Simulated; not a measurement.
## Al(111) / 1 layer Cd(0001) / Al(111): resistance against film thickness

How does the resistance across the layers grow with the film in Al(111) / 1 layer Cd(0001) / Al(111)?

Main program and level: unnamed code; plane-wave DFT, PBE, PAW files; ballistic transport by layer matching (Landauer), zero bias; PAW set soft_1.

This is a report of a sequence of runs, with most program output left out.

## (1) Set-up

The cell holds 9 atoms: 8 Al and 1 Cd. Its edges and angles: a = 2.862 Å, b = 2.862 Å, c = 21.739 Å, α = 90.0°, β = 90.0°, γ = 120.0°. It derives from Al and Cd. Regions: lead, 8 atoms (8 Al); films, 1 atom (1 Cd). The structure is stacked along c, and the current runs across the ab planes.

## (2) With 1 layer

The film is laid into the lead at the lead's in-plane lattice, and the cell closes on the lead's own image. The mesh across the current, 30×30, is finer than the density's, because channels open and close sharply across the zone. Energies from -1 to 1 eV in steps of 0.036 eV cover the slope of the Fermi function at 300 K, so the program can form a conductance.

File input.yaml:

```yaml
crystal:
  lattice:
    - [2.862347037, 0.0, 0.0]
    - [-1.4311735185, 2.4788652485, 0.0]
    - [0.0, 0.0, 21.7389406569]
  atoms:
    - { symbol: Al, position: [0.0, 0.0, 0.0537536903] }
    - { symbol: Al, position: [0.3333333333, 0.6666666667, 0.161261071] }
    - { symbol: Al, position: [0.6666666667, 0.3333333333, 0.2687684517] }
    - { symbol: Al, position: [0.0, 0.0, 0.3762758324] }
    - { symbol: Cd, position: [0.3333333333, 0.6666666667, 0.5] }
    - { symbol: Al, position: [0.6666666667, 0.3333333333, 0.6237241676] }
    - { symbol: Al, position: [0.0, 0.0, 0.7312315483] }
    - { symbol: Al, position: [0.3333333333, 0.6666666667, 0.838738929] }
    - { symbol: Al, position: [0.6666666667, 0.3333333333, 0.9462463097] }
kpoints:
  mp_grid: { grid: [15, 15, 2] }
hamiltonian:
  xc: pbe
  pseudopotentials: { kind: paw, paw: { folder: soft_1 } }
scf:
  occupations: { method: fermi_dirac, width: 0.1 }
output:
  transmission: { leads: [[0, 1]], kmesh: [30, 30], e_range: [-1.0, 1.0], de: 0.036 }
  write_potential: true
  write_density: true
  volumetric_format: npy
  elf: true
```

Started as:

```bash
> dft run input.yaml --threads 4 --pin off --max-ram 8192MiB --backend cpu --events-out ev --progress --plain --runs-dir out
```

It took 57 s on 4 threads of Intel Xeon Platinum 8375C at 2.90GHz (Ice Lake), shared host; peak memory 0.69 GiB; 3.2 min of CPU time.

This step gave:

| Item | Value |
| --- | --- |
| free energy | -12554.2887 eV |
| energy at zero smearing | -12554.2304 eV |
| Fermi energy | 8.879 eV |
| cell area | 7.095 Å² |
| step of the lead's potential | 6.3 meV |
| ballistic conductance of the lead | 1.47e15 S/m² |
| estimated errors of the lead's conductance | 0, 3.7, 0.1 % (band edges, k-mesh, distance from neutral) |
| lead conductance per cell | 1.348 G₀ |
| conductance of the junction | 9.77e14 S/m² |
| junction conductance per cell | 0.8947 G₀ |
| estimated errors of the junction's conductance | 0.1, 0, 3.1, 0.7, 0 % (energy step, band edges, k-mesh, leads' steps, distance from neutral) |
| area resistance that the stack adds (contact term taken off, spin by spin) | 0.3444 fΩ m² |

Per spin. Table of transmission, zone mean by energy, zero at the Fermi level:

energy (eV), transmission, zone mean and a bar from the least value:
```
   -1.000       0.90 ######
   -0.928       0.91 #########
   -0.892       0.91 #########
   -0.856       0.91 #########
   -0.784       0.91 ########
   -0.712       0.91 ########
   -0.676       0.90 ######
   -0.604       0.89 ###
   -0.532       0.89 ###
   -0.460       0.87 
   -0.388       0.88 ##
   -0.316       0.88 #
   -0.244       0.87 
   -0.172       0.88 #
   -0.100       0.88 ##
   -0.028       0.89 ###
    0.008       0.90 ######
    0.080       0.90 #######
    0.152       0.91 ########
    0.224       0.93 #############
    0.296       0.93 #############
    0.368       0.94 ##############
    0.440       0.94 ###############
    0.512       0.96 ##################
    0.584       0.98 #######################
    0.656       0.99 #########################
    0.692       0.98 ########################
    0.764       0.98 ########################
    0.836       1.00 ###########################
    0.908       1.01 ##############################
    0.980       1.01 #############################
```

Per spin. The open channels, zone mean, lead by energy, zero at the Fermi level:

energy (eV), open channels, zone mean, lead and a bar from the least value:
```
   -1.000       1.23 
   -0.928       1.23 
   -0.856       1.27 ####
   -0.784       1.27 ###
   -0.712       1.25 ##
   -0.676       1.28 ####
   -0.604       1.28 ####
   -0.532       1.27 ###
   -0.460       1.27 ###
   -0.388       1.25 ##
   -0.316       1.27 ####
   -0.244       1.29 #####
   -0.172       1.26 ###
   -0.100       1.30 ######
   -0.028       1.34 ##########
    0.008       1.35 ###########
    0.080       1.37 #############
    0.152       1.39 ###############
    0.224       1.44 ###################
    0.296       1.44 ###################
    0.368       1.45 #####################
    0.440       1.45 #####################
    0.512       1.47 ######################
    0.584       1.49 ########################
    0.656       1.51 ##########################
    0.692       1.49 ########################
    0.764       1.48 #######################
    0.836       1.51 ##########################
    0.908       1.52 ###########################
    0.980       1.55 ##############################
```

Transmission over k1 and k2. At 0.0080 eV from the Fermi level.

Values, 12 rows by 16 columns, each cell a mean:
```
0.91 0.61 0.90 0.94 0.97 0.96 0.92 0.72 0.82 1.06 1.19 1.03 0.58 0.74 1.12 1.25
0.65 0.90 0.88 0.97 0.95 0.93 0.96 0.93 0.91 0.85 0.83 0.93 0.35 0.06 0.46 1.08
0.93 0.96 0.97 0.96 0.96 0.97 0.97 0.96 0.97 0.97 0.95 0.92 0.63 0.30 0.25 0.64
0.78 0.95 0.93 0.96 0.98 0.99 0.99 0.99 0.99 0.97 0.94 0.93 0.95 0.79 1.05 1.05
0.83 0.92 0.96 0.96 0.98 1.00 1.00 1.00 1.00 1.00 0.98 0.95 0.96 0.91 0.88 1.22
0.96 0.79 0.92 0.96 0.98 1.00 1.00 1.00 1.00 1.00 1.00 0.98 0.96 0.93 0.83 0.89
1.17 0.83 0.87 0.96 0.96 0.98 1.00 1.00 1.00 1.00 1.00 0.99 0.97 0.96 0.91 0.71
0.78 1.22 0.82 0.88 0.95 0.95 0.98 0.99 1.00 1.00 1.00 0.99 0.97 0.95 0.95 0.95
0.85 0.86 0.78 0.80 0.92 0.95 0.95 0.96 0.98 0.99 0.99 0.98 0.97 0.95 0.94 0.97
0.70 0.50 0.08 0.19 0.75 0.80 0.94 0.93 0.97 0.96 0.95 0.95 0.96 0.97 0.93 0.94
0.96 1.11 0.54 0.22 0.65 1.15 0.96 0.78 0.83 0.94 0.95 0.93 0.97 0.90 0.90 0.72
1.22 1.15 0.84 0.73 0.81 0.87 1.05 1.11 0.94 0.83 0.77 0.90 0.93 0.76 0.74 0.87
```
Columns: k1 (b1) from -0.5 to 0.467; rows upwards: k2 (b2) from -0.5 to 0.467.

Open channels over k1 and k2. At 0.0080 eV from the Fermi level.

Ten even steps from '_' (0.00) to '@' (2.00), each cell a mean:
```
@@@@%%**@@@@@@++++++%%@@@@**@@%%@@@@@@@@@@@@@@**@@@@@@@@@@@@
@@####@@@@@@##==++++++####@@@@##@@##@@@@@@@@@@##==##@@@@@@@@
++%%@@@@@@@@==============++@@@@@@%%@@**@@@@@@==____++@@@@@@
**@@@@%%%%======================%%%%%%@@**@@@@**______--@@@@
******++++============================************------@@**
++++++++========================================@@@@@@@@@@@@
##**============================================@@##@@@@@@@@
==@@%%==========================================@@%%**@@@@@@
@@%%@@**========================================++@@@@%%@@@@
@@##@@@@##========================================@@@@##@@@@
@@@@**@@@@++======================================**@@@@**@@
@@@@@@%%@@@@++==++++++++++++++++++++++==========++++%%@@@@%%
@@@@@@##@@@@==========================================##@@##
++@@@@@@**@@%%==++++====++==++==========================@@@@
**@@@@@@@@**@@============================================%%
**@@@@@@@@@@@@==============================================
++**@@======%%++++++++++================================++++
##@@@@..______##@@@@##@@******======================****@@@@
==@@@@%%--____==@@@@%%**@@@@@@%%%%================%%@@@@@@@@
@@@@@@@@@@++..++@@@@@@@@@@**@@%%@@@@++++========++@@@@@@%%**
@@@@@@@@@@@@@@##@@@@@@@@@@@@@@##@@##@@@@##======@@@@@@####@@
@@@@@@@@****@@==**@@****@@@@@@@@@@%%@@****%%====@@****%%@@@@
```
Columns: k1 (b1) from -0.5 to 0.467; rows upwards: k2 (b2) from -0.5 to 0.467.

Electrostatic potential energy in the ca plane at fractional y = 0.667, with atoms of Al and Cd within 0.2 Å of it. With pseudopotentials it is smooth inside the atoms' cores, unlike the true potential.

Ten even steps from '0' (-18 eV) to '9' (11 eV), each cell a mean:
```
57999888997545788644689998889998644788744589
47999889997545788644689998889998644788744589
68987556898766899766799974347998766899866789
89974454689888999988999730004899888999988898
99854995589999999999999610001799999999999998
99854995489999999999999610001799999999999998
89973553689888999988999720003899988999988898
78986446898767899766899963247999767899866789
```
Columns run along c (16.0 Å, from fractional 0.07 to 0.81 of the cell; values clipped at the 3rd and 97th percentile), rows up along a (2.9 Å). Atoms in or near the plane, at fractional coordinates: Al at (0.16, 0.33), Cd at (0.50, 0.33).

ELF in the ca plane at fractional y = 0.667, with atoms of Al and Cd within 0.2 Å of it. It is the smooth field of the valence electrons, not physical close to the nuclei.

Ten even steps from '0' (0.13) to '9' (0.90), each cell a mean:
```
45445665444455655655542110001124555655655444
45445665444455656655542111011124555656654444
65555555555565544566642011110124666544566555
65553003555665322466641023431014665422356655
55651000565554211356531137962014565211245556
55651010565554211356531137962013565211245556
65553002555665322466631024531014665322356656
65555555555665544566641011210124666544566655
```
Columns run along c (16.0 Å, from fractional 0.07 to 0.81 of the cell), rows up along a (2.9 Å). Atoms in or near the plane, at fractional coordinates: Al at (0.16, 0.33), Cd at (0.50, 0.33).

Valence density in the ca plane at fractional y = 0.667, with atoms of Al and Cd within 0.2 Å of it. It is the smooth field of the valence electrons, not physical close to the nuclei.

Values in e/Å³, 5 rows by 16 columns, each cell a mean:
```
 0  0  0  0  0  0  0  0  0  0  0  0  0  0  0  0
 0  0  0  0  0  0  0  0  0  1  0  0  0  0  0  0
 0  0  0  0  0  0  0  0  1 11  2  0  0  0  0  0
 0  0  0  0  0  0  0  0  1 15  2  0  0  0  0  0
 0  0  0  0  0  0  0  0  0  2  0  0  0  0  0  0
```
Columns run along c (16.0 Å, from fractional 0.07 to 0.81 of the cell), rows up along a (2.9 Å). Atoms in or near the plane, at fractional coordinates: Al at (0.16, 0.33), Cd at (0.50, 0.33).

The lead's potential steps by 6.3 meV from period to period, small in itself. The program estimates the junction's conductance to 3.1 % from the k-mesh, 0 % from the leads' distance from neutral and 0.7 % from their steps.

By hand: 1/G − 1/G_lead = 1/0.9770 − 1/1.472 = 0.344 fΩ m² with G in 10¹⁵ S/m².

## (3) With 3 layers, k-mesh 15×15×1, film layers 3

The stack now holds 3 film layers; the k-mesh follows the cell, and the energies span -0.27 to 0.27 eV.

System of this step: Al(111) / 3 layers Cd(0001) / Al(111). The cell holds 11 atoms: 8 Al and 3 Cd. Cell: a = 2.862 Å, b = 2.862 Å, c = 27.823 Å, α = 90.0°, β = 90.0°, γ = 120.0°. It derives from Al and Cd. Regions: lead, 8 atoms (8 Al); films, 3 atoms (3 Cd). The structure is stacked along c, and the current runs across the ab planes.

File input.yaml:

```yaml
crystal:
  lattice:
    - [2.862347037, 0.0, 0.0]
    - [-1.4311735185, 2.4788652485, 0.0]
    - [0.0, 0.0, 27.8232768639]
  atoms:
    - { symbol: Al, position: [0.0, 0.0, 0.0419989454] }
    - { symbol: Al, position: [0.3333333333, 0.6666666667, 0.1259968361] }
    - { symbol: Al, position: [0.6666666667, 0.3333333333, 0.2099947268] }
    - { symbol: Al, position: [0.0, 0.0, 0.2939926175] }
    - { symbol: Cd, position: [0.3333333333, 0.6666666667, 0.3906610419] }
    - { symbol: Cd, position: [0.6666666667, 0.3333333333, 0.5] }
    - { symbol: Cd, position: [0.3333333333, 0.6666666667, 0.6093389581] }
    - { symbol: Al, position: [0.6666666667, 0.3333333333, 0.7060073825] }
    - { symbol: Al, position: [0.0, 0.0, 0.7900052732] }
    - { symbol: Al, position: [0.3333333333, 0.6666666667, 0.8740031639] }
    - { symbol: Al, position: [0.6666666667, 0.3333333333, 0.9580010546] }
kpoints:
  mp_grid: { grid: [15, 15, 1] }
hamiltonian:
  xc: pbe
  pseudopotentials: { kind: paw, paw: { folder: soft_1 } }
scf:
  occupations: { method: fermi_dirac, width: 0.1 }
output:
  transmission:
    leads: [[0, 1]]
    kmesh: [30, 30]
    e_range: [-0.27, 0.27]
    de: 0.036
  write_potential: true
  write_density: true
  volumetric_format: npy
```

The job ended after 31 s (4 threads; peak memory 0.72 GiB; 1.9 min of CPU time).

Numbers from this step:

| Property | Result |
| --- | --- |
| free energy | -29063.1766 eV |
| energy at zero smearing | -29063.1081 eV |
| Fermi energy | 10.14 eV |
| step of the lead's potential | 9.6 meV |
| estimated errors of the lead's conductance | 0, 3.7, 0 % (band edges, k-mesh, distance from neutral) |
| conductance of the junction | 5.99e14 S/m² |
| junction conductance per cell | 0.5487 G₀ |
| estimated errors of the junction's conductance | 0.1, 0, 4.9, 2.8, 0 % (energy step, band edges, k-mesh, leads' steps, distance from neutral) |
| area resistance that the stack adds (contact term taken off, spin by spin) | 0.9894 fΩ m² |

Per spin. Table of transmission, zone mean by energy, zero at the Fermi level:

```csv
energy (eV),"transmission, zone mean"
-0.270,0.560
-0.234,0.554
-0.198,0.553
-0.162,0.545
-0.126,0.546
-0.090,0.546
-0.054,0.551
-0.018,0.555
0.018,0.550
0.054,0.541
0.090,0.545
0.126,0.536
0.162,0.551
0.198,0.542
0.234,0.542
0.270,0.558
```

The conductance of the junction is 6.0e14 S/m², 39 % under the 9.8e14 S/m² of the last finished run.

## (4) With 5 layers, k-mesh 15×15×1, film layers 5

The stack now holds 5 film layers; the k-mesh follows the cell, and the energies span -0.27 to 0.27 eV.

System of this step: Al(111) / 5 layers Cd(0001) / Al(111). The cell holds 13 atoms: 8 Al and 5 Cd. Cell: a = 2.862 Å, b = 2.862 Å, c = 33.908 Å, α = 90.0°, β = 90.0°, γ = 120.0°. It derives from Al and Cd. Regions: lead, 8 atoms (8 Al); films, 5 atoms (5 Cd). The structure is stacked along c, and the current runs across the ab planes.

input.yaml, the sections that differ from step 3:

```yaml
crystal:
  lattice:
    - [2.862347037, 0.0, 0.0]
    - [-1.4311735185, 2.4788652485, 0.0]
    - [0.0, 0.0, 33.9076130709]
  atoms:
    - { symbol: Al, position: [0.0, 0.0, 0.0344627114] }
    - { symbol: Al, position: [0.3333333333, 0.6666666667, 0.1033881343] }
    - { symbol: Al, position: [0.6666666667, 0.3333333333, 0.1723135572] }
    - { symbol: Al, position: [0.0, 0.0, 0.24123898] }
    - { symbol: Cd, position: [0.3333333333, 0.6666666667, 0.3205613532] }
    - { symbol: Cd, position: [0.6666666667, 0.3333333333, 0.4102806766] }
    - { symbol: Cd, position: [0.3333333333, 0.6666666667, 0.5] }
    - { symbol: Cd, position: [0.6666666667, 0.3333333333, 0.5897193234] }
    - { symbol: Cd, position: [0.3333333333, 0.6666666667, 0.6794386468] }
    - { symbol: Al, position: [0.6666666667, 0.3333333333, 0.75876102] }
    - { symbol: Al, position: [0.0, 0.0, 0.8276864428] }
    - { symbol: Al, position: [0.3333333333, 0.6666666667, 0.8966118657] }
    - { symbol: Al, position: [0.6666666667, 0.3333333333, 0.9655372886] }
# kpoints, hamiltonian, scf, output: as in step 3
```

Run time: 43 s. Hardware: 4 threads; peak memory 0.96 GiB; 2.5 min of CPU time.

Numbers from this step:

```
free energy                                                                : -45572.1814 eV
energy at zero smearing                                                    : -45572.1100 eV
Fermi energy                                                               : 10.94 eV
step of the lead's potential                                               : 7.9 meV
lead conductance per cell                                                  : 1.347 G₀
conductance of the junction                                                : 4.92e14 S/m²
junction conductance per cell                                              : 0.4505 G₀
estimated errors of the junction's conductance                             : 0, 0.1, 5.3, 2.9, 0 % (energy step, band edges, k-mesh, leads' steps, distance from neutral)
area resistance that the stack adds (contact term taken off, spin by spin) : 1.353 fΩ m²
```

Per spin. Table of transmission, zone mean by energy, zero at the Fermi level:

```csv
energy (eV),"transmission, zone mean"
-0.270,0.465
-0.234,0.462
-0.198,0.449
-0.162,0.449
-0.126,0.439
-0.090,0.437
-0.054,0.451
-0.018,0.457
0.018,0.449
0.054,0.449
0.090,0.462
0.126,0.465
0.162,0.45
0.198,0.441
0.234,0.450
0.270,0.467
```

The conductance of the junction is 4.9e14 S/m², 18 % under the 6.0e14 S/m² of the last finished run.

(Continued in part 2 of 2.)

[Logs are printed without paths, hosts, clocks, repeated set-up lines and the standing remarks that a program may print on its own settings, such as how far it seeks lower states.]

[Hosts, paths, dates, database ids (printed as entryN), source tags and the programs' standing remarks are cut or masked in the printed files.]
